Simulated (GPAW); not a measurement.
Entries from a set of simulations; values are calculated unless marked as measured.

```xyz
8
Lattice="2.715 0.000 0.000 0.000 2.715 0.000 0.000 0.000 29.440" Properties=species:S:1:pos:R:3 subject="Work function of a 8-layer slab of Ir(100) at several levels" method="GPAW, PAW setups; slab in vacuum (and 2 further levels or steps)" program="GPAW 26.7.0" settings_of_one_run="mode pw, cutoff 400 eV, PBE, k mesh (12, 12), fermi-dirac smearing, smearing width 0.1 eV, nbands 160, dipole on, probe 5.8 Å" cost="10 runs, 3.9 h in all on 1 thread of Intel Xeon Platinum 8488C (Sapphire Rapids), shared host (the runs of this entry)" notes="The in-plane lattice was kept as typed, which isn’t the functional’s own and leaves some strain; spin-orbit coupling and temperature are left out." work_function_both_faces="5.54 eV" dipole_along_the_normal="1.2e-5 e Å, near the numerical noise"
Ir    1.358    1.358    8.000
Ir    0.000    0.000    9.920
Ir    1.358    1.358   11.840
Ir    0.000    0.000   13.760
Ir    1.358    1.358   15.706
Ir    0.000    0.000   17.649
Ir    1.358    1.358   19.613
Ir    0.000    0.000   21.457
```

[Logs are printed without paths, hosts, clocks, repeated set-up lines and the standing remarks that a program may print on its own settings, such as how far it seeks lower states.]

[Hosts, paths, dates, database ids (printed as entryN), source tags and the programs' standing remarks are cut or masked in the printed files.]
